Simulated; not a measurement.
## Be10PdAu (Au on 50 % of the Pd sites, one arrangement): spectral function in the small cell's zone

How much of the parent's band structure survives the second element in Be10PdAu (Au on 50 % of the Pd sites, one arrangement)? Spin–orbit coupling is left out of the bands unless a step names it.

Program: an electronic-structure code. Level of theory: DFT, PBEsol, plane-wave PAW, default files, scalar-relativistic, in the first sound run; inputs show where later runs differ. Results are calculated unless marked as measured.

Report form: the programs' logs are mostly left out.

The structure was built from a prototype and need not be the compound's stable phase.

## 1. Set-up

Symmetry: P-4m2, No. 115, tetragonal system. The conventional cell has a = 4.279 Å, b = 4.279 Å, c = 6.052 Å, α = 90.00°, β = 90.00°, γ = 90.00°. Nearest to Pd lie 16 Be at 2.51 to 2.62 Å. Nearest to Au lie 16 Be at 2.51 to 2.62 Å. Be has 9 Be at 2.13 to 2.51 Å and 2 Au at 2.51 Å and 1 Pd at 2.51 Å nearest. Be has 9 Be at 2.13 to 2.51 Å and 1 Au at 2.51 Å and 2 Pd at 2.51 Å nearest. Be has 12 Be at 2.51 Å and 2 Pd at 2.62 Å and 2 Au at 2.62 Å nearest. It derives from Be5Pd. How the cell was made: substitutional alloy; site: Pd; solute: Au; fraction 0.5; sites picked by the rule 'random', which a small cell need not show; lattice typed at the start. Farther neighbours are not listed.

## 2. Relaxation

Atoms near a foreign or missing neighbour move off the ideal sites, so they are relaxed first.

The input, input.yaml:

```yaml
crystal:
  lattice:
    - [6.0515624772, 0.0, 0.0]
    - [0.0, 6.0515624772, 0.0]
    - [0.0, 0.0, 6.0515624772]
  atoms:
    - { symbol: Pd, position: [0.0, 0.0, 0.0] }
    - { symbol: Au, position: [0.5, 0.5, 0.0] }
    - { symbol: Au, position: [0.5, 0.0, 0.5] }
    - { symbol: Pd, position: [0.0, 0.5, 0.5] }
    - { symbol: Be, position: [0.37538555, 0.37538555, 0.37538555] }
    - { symbol: Be, position: [0.87538555, 0.87538555, 0.37538555] }
    - { symbol: Be, position: [0.87538555, 0.37538555, 0.87538555] }
    - { symbol: Be, position: [0.37538555, 0.87538555, 0.87538555] }
    - { symbol: Be, position: [0.37538555, 0.62461445, 0.62461445] }
    - { symbol: Be, position: [0.87538555, 0.12461445, 0.62461445] }
    - { symbol: Be, position: [0.87538555, 0.62461445, 0.12461445] }
    - { symbol: Be, position: [0.37538555, 0.12461445, 0.12461445] }
    - { symbol: Be, position: [0.62461445, 0.62461445, 0.37538555] }
    - { symbol: Be, position: [0.12461445, 0.12461445, 0.37538555] }
    - { symbol: Be, position: [0.12461445, 0.62461445, 0.87538555] }
    - { symbol: Be, position: [0.62461445, 0.12461445, 0.87538555] }
    - { symbol: Be, position: [0.62461445, 0.37538555, 0.62461445] }
    - { symbol: Be, position: [0.12461445, 0.87538555, 0.62461445] }
    - { symbol: Be, position: [0.12461445, 0.37538555, 0.12461445] }
    - { symbol: Be, position: [0.62461445, 0.87538555, 0.12461445] }
    - { symbol: Be, position: [0.75, 0.75, 0.75] }
    - { symbol: Be, position: [0.25, 0.25, 0.75] }
    - { symbol: Be, position: [0.25, 0.75, 0.25] }
    - { symbol: Be, position: [0.75, 0.25, 0.25] }
kpoints:
  mp_grid: { grid: [6, 6, 6] }
scf:
  occupations: { method: fermi_dirac, width: 0.05 }
  n_extra_bands: 25
hamiltonian:
  xc: pbesol
  pseudopotentials: { kind: paw }
output:
  forces: true
relax:
  f_tol: 0.04
  max_steps: 40
```

Launch:

```bash
$ dft run input.yaml --threads 8 --pin off --max-ram 12288MiB --backend cpu --events-out ev --progress --plain --runs-dir out
```

Wall time 39 s (8 threads of Arm Neoverse N1, shared host); peak memory 1.4 GiB; 4.9 min of CPU time.

Relaxation path:

| step | energy less that of the first step (eV) | largest force component (eV/Å) |
| --- | --- | --- |
| 1 | 0.0000 | 0.3660 |
| 2 | -0.1183 | 0.0706 |
| 3 | -0.1230 | 0.0079 |

The run keeps the 16 symmetry operations that it works with, so distortions that break them were not tested.

The atoms that moved most (Å):

| atom | dx | dy | dz | length |
| --- | --- | --- | --- | --- |
| Be22 | -0.071 | 0.000 | 0.000 | 0.071 |
| Be23 | -0.071 | 0.000 | 0.000 | 0.071 |
| Be24 | 0.071 | 0.000 | 0.000 | 0.071 |
| Be21 | 0.071 | 0.000 | 0.000 | 0.071 |
| Be9 | -0.026 | -0.007 | -0.007 | 0.028 |
| Be12 | -0.026 | -0.007 | -0.007 | 0.028 |
| Be5 | -0.026 | 0.007 | 0.007 | 0.028 |
| Be17 | 0.026 | 0.007 | -0.007 | 0.028 |

This step gave:

```yaml
free_energy: -41640.2770 eV
energy_at_zero_smearing: -41640.2684 eV
smearing_term_ts: 0.01724 eV
fermi_energy: 12.06 eV
symmetry_operations: 16
```

The relaxation ends 5.1 meV an atom lower, with a largest force component of 0.0079 eV/Å.

## 3. Effective bands

The supercell folds the bands of 4 small cells together. Projecting each state on the small cell's wave vectors undoes that and gives the initial-state part of what angle-resolved photoemission maps, without matrix elements.

The input, input.yaml:

```yaml
crystal:
  lattice:
    - [6.0515624772, 0.0, 0.0]
    - [0.0, 6.0515624772, 0.0]
    - [0.0, 0.0, 6.0515624772]
  atoms:
    - { symbol: Pd, position: [0.0, 0.0, 0.0] }
    - { symbol: Au, position: [0.5, 0.5, 0.0] }
    - { symbol: Au, position: [0.5, 0.0, 0.5] }
    - { symbol: Pd, position: [0.0, 0.5, 0.5] }
    - { symbol: Be, position: [0.3710734444, 0.3764963302, 0.3764963302] }
    - { symbol: Be, position: [0.8783618653, 0.8733536228, 0.3733536228] }
    - { symbol: Be, position: [0.8783618653, 0.3733536228, 0.8733536228] }
    - { symbol: Be, position: [0.3710734444, 0.8764963302, 0.8764963302] }
    - { symbol: Be, position: [0.3710734444, 0.6235036698, 0.6235036698] }
    - { symbol: Be, position: [0.8783618653, 0.1266463772, 0.6266463772] }
    - { symbol: Be, position: [0.8783618653, 0.6266463772, 0.1266463772] }
    - { symbol: Be, position: [0.3710734444, 0.1235036698, 0.1235036698] }
    - { symbol: Be, position: [0.6289265556, 0.6235036698, 0.3764963302] }
    - { symbol: Be, position: [0.1216381347, 0.1266463772, 0.3733536228] }
    - { symbol: Be, position: [0.1216381347, 0.6266463772, 0.8733536228] }
    - { symbol: Be, position: [0.6289265556, 0.1235036698, 0.8764963302] }
    - { symbol: Be, position: [0.6289265556, 0.3764963302, 0.6235036698] }
    - { symbol: Be, position: [0.1216381347, 0.8733536228, 0.6266463772] }
    - { symbol: Be, position: [0.1216381347, 0.3733536228, 0.1266463772] }
    - { symbol: Be, position: [0.6289265556, 0.8764963302, 0.1235036698] }
    - { symbol: Be, position: [0.7617609833, 0.75, 0.75] }
    - { symbol: Be, position: [0.2382390167, 0.25, 0.75] }
    - { symbol: Be, position: [0.2382390167, 0.75, 0.25] }
    - { symbol: Be, position: [0.7617609833, 0.25, 0.25] }
kpoints:
  mp_grid: { grid: [6, 6, 6] }
scf:
  occupations: { method: fermi_dirac, width: 0.05 }
  n_extra_bands: 25
hamiltonian:
  xc: pbesol
  pseudopotentials: { kind: paw }
output:
  forces: true
  stress: true
  efg: { contact_densities: true }
  dos:
    projected:
      site_lists:
        Pd1: [0, 3]
        Au2: [1, 2]
        Be5: [4, 7, 8, 11, 12, 15, 16, 19]
        Be6: [5, 6, 9, 10, 13, 14, 17, 18]
        Be21: [20, 21, 22, 23]
    de: 0.05
    e_range: [-30, 12]
    method: { smearing: { sigma: 0.1, scheme: gaussian } }
  eigenstates:
    kpoints:
      - [0.0, 0.0, 0.0]
      - [0.0, 0.0, -0.1]
      - [0.0, 0.0, -0.2]
      - [0.0, 0.0, -0.3]
      - [0.0, 0.0, -0.4]
      - [0.0, 0.0, -0.5]
      # [... 32 more points ...]
      - [0.25, 0.0, 0.0]
      - [0.125, 0.0, 0.0]
    e_range: [-9.0, 4.0]
    unfold: { supercell_matrix: [[-1, 1, 1], [1, -1, 1], [1, 1, -1]] }
```

Wall time 51 s (8 threads); peak memory 1.7 GiB; 6.4 min of CPU time.

This step gave:

```yaml
pressure: -2.855 GPa
zero_of_energy: Fermi level
share_of_occupied_states_in_no_projected_shell: 0.1966 of the occupied states in the window
dos_at_the_fermi_level: 1.835 states/eV/cell
```

A(k,E), total over k along the path and E. Zero: Fermi level.

Values in eV⁻¹, 12 rows by 16 columns, each cell a mean:
```
2.8 0.1 0.0 0.0 0.0 0.2 1.0 1.1 2.4 3.4 1.8 0.9 0.7 0.8 0.4 0.0
0.4 0.1 0.0 0.0 0.0 0.2 1.0 0.4 0.7 0.1 1.1 1.9 1.7 0.5 0.0 0.0
0.1 0.6 0.1 0.0 0.1 0.7 0.1 0.8 0.1 0.1 0.1 0.1 0.1 0.5 0.2 0.0
2.2 0.5 0.9 0.9 0.9 0.2 0.0 0.7 1.4 2.3 0.9 0.1 0.0 0.1 1.3 0.9
0.8 1.6 0.1 0.1 0.2 0.2 0.5 0.3 1.3 0.7 1.3 1.7 0.5 0.6 0.5 0.4
0.1 1.2 1.1 0.9 1.0 1.1 1.4 1.4 0.4 0.1 0.7 0.5 1.5 0.6 0.1 0.8
0.5 1.0 2.4 0.7 0.7 1.1 0.9 0.9 0.5 0.5 0.4 0.9 1.0 1.5 0.7 0.4
1.3 0.7 1.0 2.7 2.4 1.5 1.2 1.0 1.2 1.3 1.2 1.4 1.3 1.3 2.4 2.9
0.6 1.0 1.5 1.8 1.7 1.7 2.1 1.8 0.9 0.6 1.2 1.3 1.3 1.6 1.1 1.6
2.7 2.3 1.5 1.0 1.3 1.5 0.9 1.3 2.4 2.7 2.1 1.7 1.5 1.3 1.6 1.3
1.0 1.2 1.6 1.9 1.9 1.5 1.9 1.7 1.1 1.0 1.3 1.3 1.0 1.4 2.1 1.8
0.1 0.1 0.1 0.6 1.1 1.6 0.6 0.1 0.1 0.1 0.1 0.5 1.3 1.6 1.3 1.1
```
Columns: k along the path (Å⁻¹) from 0 to 4.66 (not evenly spaced); rows upwards: E (eV) from -8.7 to 2.68.

Peaks of A(k,E) at the labelled points: for each region the eleven nearest the zero at most, each over 6 % of that point's highest, and the highest may be left out; weight and spread sum the levels within three half widths or 0.3 eV, so near peaks share levels. Peaks of the spectral function, the first 40 of 61 rows:

| point | weight on | E (eV) | A (1/eV) | weight near the peak | rms spread of levels (eV) |
| --- | --- | --- | --- | --- | --- |
| Γ | total | -6.82 | 6.572 | 1.585 | 0 |
| Γ | total | -6.52 | 3.213 | 2.851 | 0.24 |
| Γ | total | -6.22 | 3.59 | 2.005 | 0.176 |
| Γ | total | -6.1 | 3.762 | 1.379 | 0.072 |
| Γ | total | -5.08 | 1.523 | 0.751 | 0.149 |
| Γ | total | -4.76 | 2.703 | 0.809 | 0.041 |
| Γ | total | -4 | 3.961 | 0.99 | - |
| Γ | total | -0.8 | 8.829 | 2.993 | 0.099 |
| Γ | total | 2.24 | 5.766 | 3.956 | 0.084 |
| Γ | total | 2.42 | 12.39 | 3.956 | 0.084 |
| X | total | -7.22 | 4.132 | 1 | 0 |
| X | total | -6.26 | 2.376 | 1 | 0.103 |
| X | total | -6.06 | 2.41 | 1 | 0.103 |
| X | total | -5.56 | 2.376 | 1 | 0.136 |
| X | total | -5.28 | 2.511 | 1 | 0.136 |
| X | total | -4.98 | 4.388 | 1 | - |
| X | total | -4.54 | 4.88 | 2.5 | 0.107 |
| X | total | -4.34 | 6.361 | 3 | 0.139 |
| X | total | -2.76 | 2.363 | 1 | 0.089 |
| X | total | -2.58 | 2.373 | 1 | 0.089 |
| X | total | -0.92 | 3.949 | 1 | 0 |
| U | total | -5.44 | 2.219 | 1.424 | 0.112 |
| U | total | -5.2 | 4.041 | 1.715 | 0.16 |
| U | total | -4.96 | 1.706 | 1.299 | 0.11 |
| U | total | -4.4 | 3.06 | 1.358 | 0.113 |
| U | total | -4.18 | 3.153 | 1.358 | 0.113 |
| U | total | -3.74 | 1.084 | 0.717 | 0.091 |
| U | total | -3.52 | 2.651 | 1.239 | 0.155 |
| U | total | -3.3 | 2.393 | 1.092 | 0.117 |
| U | total | -2.22 | 3.86 | 0.984 | 0.02 |
| U | total | 0.14 | 3.901 | 0.983 | 0 |
| K | total | -5.44 | 2.219 | 1.424 | 0.112 |
| K | total | -5.2 | 4.041 | 1.715 | 0.16 |
| K | total | -4.96 | 1.706 | 1.299 | 0.11 |
| K | total | -4.4 | 3.06 | 1.358 | 0.113 |
| K | total | -4.18 | 3.153 | 1.358 | 0.113 |
| K | total | -3.74 | 1.084 | 0.717 | 0.091 |
| K | total | -3.52 | 2.651 | 1.239 | 0.155 |
| K | total | -3.3 | 2.393 | 1.092 | 0.117 |
| K | total | -2.22 | 3.86 | 0.984 | 0.02 |

The DOS has structure finer than the step of the table below, so its rows give means over 1 eV, whole bins alone (the curve runs from -12.9 to 6.33 eV). Peaks (eV: height): total -7.1: 16.0, -6.2: 16.0, -4.9: 19.6, 5.6: 14.3; Be 2s -8.8: 3.93, -7.7: 5.15, -7.2: 5.17, -3.2: 5.07; Au 5d -6.9: 11.8, -6.1: 8.72; Pd 4d -4.9: 13.4, -4.4: 8.04; Be 2p* -2.1: 5.76, 3.1: 6.52, 4.5: 5.66, 5.6: 9.55.

* holds the states left over by the projection beside any projected weight of its own, shared among the starred shells. Table of DOS by E, zero at the Fermi level; means over each step; 7 of 9 lines; values in states/eV/cell:

| E (eV) | total | Be 2s | Au 5d | Pd 4d | Be 2p* | Au 6s | Au 6p* |
| --- | --- | --- | --- | --- | --- | --- | --- |
| -12 | 0 | 0 | 0 | 0 | 0 | 0 | 0 |
| -11 | 0.801 | 0.624 | 0.00111 | 7.9e-4 | 0.00667 | 0.158 | 0.00123 |
| -10 | 2.33 | 1.71 | 0.0289 | 0.0211 | 0.0303 | 0.511 | 0.00658 |
| -9 | 3.35 | 2.49 | 0.237 | 0.0885 | 0.0790 | 0.413 | 0.0152 |
| -8 | 7.03 | 4.03 | 2.22 | 0.292 | 0.200 | 0.226 | 0.0309 |
| -7 | 13.8 | 3.31 | 8.77 | 0.902 | 0.533 | 0.197 | 0.0617 |
| -6 | 10.8 | 2.25 | 4.78 | 2.50 | 0.677 | 0.456 | 0.0719 |
| -5 | 14.0 | 2.16 | 1.83 | 8.18 | 1.09 | 0.488 | 0.111 |
| -4 | 9.02 | 2.50 | 0.561 | 3.91 | 1.56 | 0.165 | 0.159 |
| -3 | 9.46 | 3.13 | 0.539 | 2.11 | 2.96 | 0.123 | 0.299 |
| -2 | 7.33 | 1.42 | 0.214 | 0.621 | 4.12 | 0.136 | 0.412 |
| -1 | 2.74 | 0.478 | 0.0990 | 0.213 | 1.60 | 0.0279 | 0.160 |
| 0 | 3.29 | 0.727 | 0.132 | 0.281 | 1.77 | 0.0296 | 0.177 |
| 1 | 3.83 | 0.693 | 0.113 | 0.199 | 2.33 | 0.0229 | 0.233 |
| 2 | 4.20 | 1.24 | 0.0799 | 0.136 | 2.21 | 0.0918 | 0.221 |
| 3 | 8.01 | 1.99 | 0.105 | 0.179 | 4.59 | 0.220 | 0.460 |
| 4 | 6.92 | 1.92 | 0.0808 | 0.111 | 3.85 | 0.183 | 0.386 |
| 5 | 8.03 | 1.96 | 0.0710 | 0.0908 | 4.84 | 0.0925 | 0.485 |

This run's widths, added to any smearing of the DOS itself: Gaussian 0.6 eV, Lorentzian 0.05 eV plus 0.05 an eV of depth. Table of intensity by binding energy, zero at the Fermi level; values in % of the maximum within 13 eV:

| binding energy (eV) | 21.2 eV | 60 eV | 900 eV | 1486.7 eV | 5414.7 eV |
| --- | --- | --- | --- | --- | --- |
| -1.0 | 0.658 | 0.589 | 0.539 | 0.520 | 0.384 |
| -0.5 | 1.04 | 0.874 | 0.786 | 0.746 | 0.536 |
| 0.0 | 4.61 | 3.42 | 2.92 | 2.67 | 1.80 |
| 0.5 | 9.62 | 6.87 | 5.87 | 5.33 | 3.53 |
| 1.0 | 8.22 | 5.38 | 4.58 | 4.20 | 2.90 |
| 1.5 | 11.9 | 7.32 | 6.16 | 5.58 | 3.84 |
| 2.0 | 20.2 | 13.2 | 11.3 | 10.0 | 6.55 |
| 2.5 | 26.6 | 19.9 | 17.9 | 15.6 | 9.41 |
| 3.0 | 39.8 | 32.9 | 30.7 | 26.3 | 14.9 |
| 3.5 | 46.1 | 40.5 | 38.9 | 33.2 | 18.2 |
| 4.0 | 53.1 | 48.6 | 48.8 | 40.8 | 21.2 |
| 4.5 | 76.5 | 73.2 | 76.2 | 63.4 | 32.0 |
| 5.0 | 99.7 | 97.1 | 99.7 | 86.0 | 48.3 |
| 5.5 | 85.1 | 83.3 | 80.8 | 76.0 | 52.8 |
| 6.0 | 85.4 | 85.7 | 76.7 | 82.7 | 72.7 |
| 6.5 | 91.7 | 93.7 | 79.8 | 93.4 | 90.9 |
| 7.0 | 96.0 | 97.7 | 81.0 | 97.2 | 97.4 |
| 7.5 | 69.7 | 68.9 | 55.8 | 66.6 | 66.6 |
| 8.0 | 38.2 | 35.9 | 28.1 | 32.9 | 32.6 |
| 8.5 | 20.7 | 18.1 | 13.6 | 15.4 | 15.1 |
| 9.0 | 12.8 | 10.5 | 7.56 | 8.29 | 8.25 |
| 9.5 | 8.67 | 6.65 | 4.67 | 5.00 | 5.22 |
| 10.0 | 6.28 | 4.60 | 3.15 | 3.32 | 3.64 |
| 10.5 | 4.48 | 3.23 | 2.16 | 2.26 | 2.51 |
| 11.0 | 2.81 | 2.10 | 1.44 | 1.51 | 1.62 |
| 11.5 | - | 1.28 | 0.958 | 1.02 | 1.02 |
| 12.0 | - | 0.900 | 0.714 | 0.769 | 0.731 |
| 12.5 | - | 0.706 | 0.575 | 0.620 | 0.577 |

Maxima picked by a test of local sharpness, so broad peaks and shoulders can be missing; peaks within 0.45 eV of a curve's cut are left out. Valence peaks, by row:

| photon energy (eV) | binding energy (eV) | height (% of the maximum within 13 eV) | main shell | its share (%) |
| --- | --- | --- | --- | --- |
| 21.2 | 6.85 | 97.81 | Au 5d | 81.14 |
| 21.2 | 5 | 100 | Pd 4d | 71.05 |
| 21.2 | 0.6 | 9.749 | Pd 4d | 35.52 |
| 60 | 6.85 | 100 | Au 5d | 85.39 |
| 60 | 5 | 97.38 | Pd 4d | 72.58 |
| 60 | 0.55 | 6.936 | Pd 4d | 49.95 |
| 900 | 6.8 | 83.5 | Au 5d | 83.88 |
| 900 | 5 | 100 | Pd 4d | 79.44 |
| 900 | 0.55 | 5.93 | Pd 4d | 65.67 |
| 1487 | 6.85 | 100 | Au 5d | 89.96 |
| 1487 | 5.05 | 86.33 | Pd 4d | 68.88 |
| 1487 | 0.55 | 5.377 | Pd 4d | 55.06 |
| 5415 | 6.85 | 100 | Au 5d | 95.84 |

Shapes are the site's partial DOS without matrix elements, which overweights lines from ligand s bands. Table of intensity by emission energy less the core level's binding energy, zero at the Fermi level; read off at these points; values in % of the unpolarised maximum:

| emission energy less the core level's binding energy (eV) | Pd L-beta2 | Au L-beta5 |
| --- | --- | --- |
| -12.50 | 4.06 | 22.0 |
| -12.00 | 4.70 | 25.4 |
| -11.50 | 5.50 | 29.5 |
| -11.00 | 6.54 | 34.5 |
| -10.50 | 7.90 | 40.6 |
| -10.00 | 9.71 | 47.9 |
| -9.50 | 12.1 | 56.4 |
| -9.00 | 15.4 | 65.9 |
| -8.50 | 19.9 | 76.0 |
| -8.00 | 26.0 | 85.7 |
| -7.50 | 34.0 | 93.7 |
| -7.00 | 44.6 | 98.7 |
| -6.58 | 55.8 | 100.0 |
| -6.50 | 58.2 | 99.9 |
| -6.00 | 74.3 | 97.2 |
| -5.50 | 89.9 | 91.3 |
| -5.00 | 99.2 | 83.4 |
| -4.78 | 100.0 | 79.5 |
| -4.50 | 97.8 | 74.5 |
| -4.00 | 87.6 | 65.6 |
| -3.50 | 73.9 | 57.3 |
| -3.00 | 59.9 | 49.8 |
| -2.50 | 47.0 | 43.1 |
| -2.00 | 36.1 | 37.4 |
| -1.50 | 27.7 | 32.4 |
| -1.00 | 21.6 | 28.1 |
| -0.50 | 17.0 | 24.5 |
| 0.00 | 13.4 | 21.4 |
| 0.50 | 10.6 | 18.7 |
| 1.00 | 8.41 | 16.5 |

Sums over each group's atoms; left-over states aren't shared out by site. Site centres, by row:

| group | element | shell | occupied states | centre of occupied part (eV) | centre up to the window's top (eV) |
| --- | --- | --- | --- | --- | --- |
| Pd1 | Pd | 5s | 0.05503 | -8.815 | -8.463 |
| Pd1 | Pd | 4d | 18.98 | -4.704 | -4.375 |
| Au2 | Au | 6s | 2.911 | -6.964 | -4.962 |
| Au2 | Au | 5d | 19.35 | -6.387 | -6.13 |
| Be5 | Be | 2s | 9.964 | -6.093 | -3.48 |
| Be6 | Be | 2s | 9.962 | -6.142 | -3.569 |
| Be21 | Be | 2s | 4.562 | -5.923 | -2.745 |

Shapes are the site's partial DOS without matrix elements, which overweights lines from ligand s bands. Emission peaks, by row:

| line | energy (eV) | height (%) |
| --- | --- | --- |
| Pd L-beta2 | -4.8 | 100 |
| Au L-beta5 | -6.6 | 100 |

Table of broadened DOS, unweighted empty DOS by E, zero at the Fermi level; read off at these points:

| E (eV) | broadened DOS, unweighted empty DOS (states/eV/cell) |
| --- | --- |
| -0.93 | 4.4e-4 |
| -0.72 | 0.00707 |
| -0.42 | 0.163 |
| -0.23 | 0.680 |
| -0.03 | 1.75 |
| 0.28 | 3.40 |
| 0.47 | 3.75 |
| 0.68 | 3.68 |
| 0.88 | 3.68 |
| 1.18 | 3.87 |
| 1.38 | 3.60 |
| 1.57 | 3.22 |
| 1.88 | 3.70 |
| 2.08 | 4.65 |
| 2.27 | 5.61 |
| 2.58 | 6.66 |
| 2.77 | 7.25 |
| 2.98 | 8.04 |
| 3.17 | 8.53 |
| 3.27 | 8.45 |
| 3.48 | 7.75 |
| 3.67 | 6.90 |
| 3.98 | 6.74 |
| 4.17 | 7.34 |
| 4.38 | 7.92 |
| 4.58 | 8.24 |
| 4.88 | 7.80 |
| 5.08 | 7.63 |
| 5.28 | 8.47 |
| 5.58 | 10.5 |
| 5.78 | 10.4 |

The spectra weight each projected shell by its atomic cross section (Dirac–Hartree–Slater) and angular factor, for unpolarised light with the analyser at 54.7° from the beam. Broadening, on top of any smearing of the DOS itself: a Gaussian of 0.6 eV and a Lorentzian of 0.05 eV plus 0.05 times the binding energy (full widths), Fermi edge at 20 K. Curves are cut 10 eV under the photon energy, above any shell that the free atom's threshold puts out of reach, or at the lower edge of the window: 11.2 eV at 21.2 eV, 12.9 eV at 60 eV, 12.9 eV at 900 eV, 12.9 eV at 1486.7 eV and 12.9 eV at 5414.7 eV. A star in tables and legends marks shells that hold the states left over by the projection (19.7 % of the filled ones), a stand-in for orbitals that the files don't project on. Dipole terms alone, which is rough above 3 keV; no background, satellites or final-state effects.

How the area divides among the shells (%):

| shell | 21.2 eV | 60 eV | 900 eV | 1486.7 eV | 5414.7 eV |
| --- | --- | --- | --- | --- | --- |
| Au 6s | 0.2 | 0.1 | 0.8 | 1.0 | 2.9 |
| Au 5d | 43.7 | 50.3 | 45.8 | 58.6 | 79.2 |
| Be 2s | 12.7 | 7.7 | 2.2 | 1.4 | 0.7 |
| Pd 4d | 38.6 | 41.1 | 51.0 | 38.8 | 16.7 |
| Be 2p* | 4.5 | 0.7 | 0.0 | 0.0 | 0.0 |

States with weight above 0.08 nearest the zero at Γ of the zone, within the window kept, -9.0 to 2.8 eV (levels that the program groups as degenerate share a row):

| E (eV) | weight, total |
| --- | --- |
| -5.08 | 0.32 |
| -4.78 | 0.43 |
| -4.70 | 0.38 |
| -3.99 | 0.99 |
| -1.05 | 0.34 |
| -0.81 | 1.98 |
| -0.69 | 0.67 |
| 2.23 | 0.98 |
| 2.42 | 1.98 |
| 2.42 | 0.99 |

States with weight above 0.08 nearest the zero at X of the zone, within the window kept, -9.0 to 2.8 eV (levels that the program groups as degenerate share a row):

| E (eV) | weight, total |
| --- | --- |
| -5.29 | 0.50 |
| -4.97 | 1.00 |
| -4.56 | 0.50 |
| -4.53 | 0.50 |
| -4.35 | 1.00 |
| -4.30 | 0.50 |
| -4.15 | 0.50 |
| -2.76 | 0.50 |
| -2.58 | 0.50 |
| -0.91 | 1.00 |

States with weight above 0.08 nearest the zero at U of the zone, within the window kept, -9.0 to 2.8 eV (levels that the program groups as degenerate share a row):

| E (eV) | weight, total |
| --- | --- |
| -5.22 | 0.61 |
| -5.17 | 0.40 |
| -4.95 | 0.29 |
| -4.41 | 0.67 |
| -4.19 | 0.69 |
| -3.75 | 0.15 |
| -3.52 | 0.57 |
| -3.29 | 0.52 |
| -2.22 | 0.94 |
| 0.13 | 0.98 |

States with weight above 0.08 nearest the zero at K of the zone, within the window kept, -9.0 to 2.8 eV (levels that the program groups as degenerate share a row):

| E (eV) | weight, total |
| --- | --- |
| -5.22 | 0.61 |
| -5.17 | 0.40 |
| -4.95 | 0.29 |
| -4.41 | 0.67 |
| -4.19 | 0.69 |
| -3.75 | 0.15 |
| -3.52 | 0.57 |
| -3.29 | 0.52 |
| -2.22 | 0.94 |
| 0.13 | 0.98 |

The largest force component on a free atom is 0.008 eV/Å, so the atoms are at rest for these settings too. At the Fermi level the DOS is 1.84 states/eV a cell.

[end of part 1 of 2]

[Logs are printed without paths, hosts, clocks, repeated set-up lines and the standing remarks that a program may print on its own settings, such as how far it seeks lower states.]

[Hosts, paths, dates, database ids (printed as entryN), source tags and the programs' standing remarks are cut or masked in the printed files.]

[Maps of the electrostatic potential energy from the program leave out the sawtooth potential of an applied field or a dipole correction, so their vacuum need not be flat; work functions include it.]
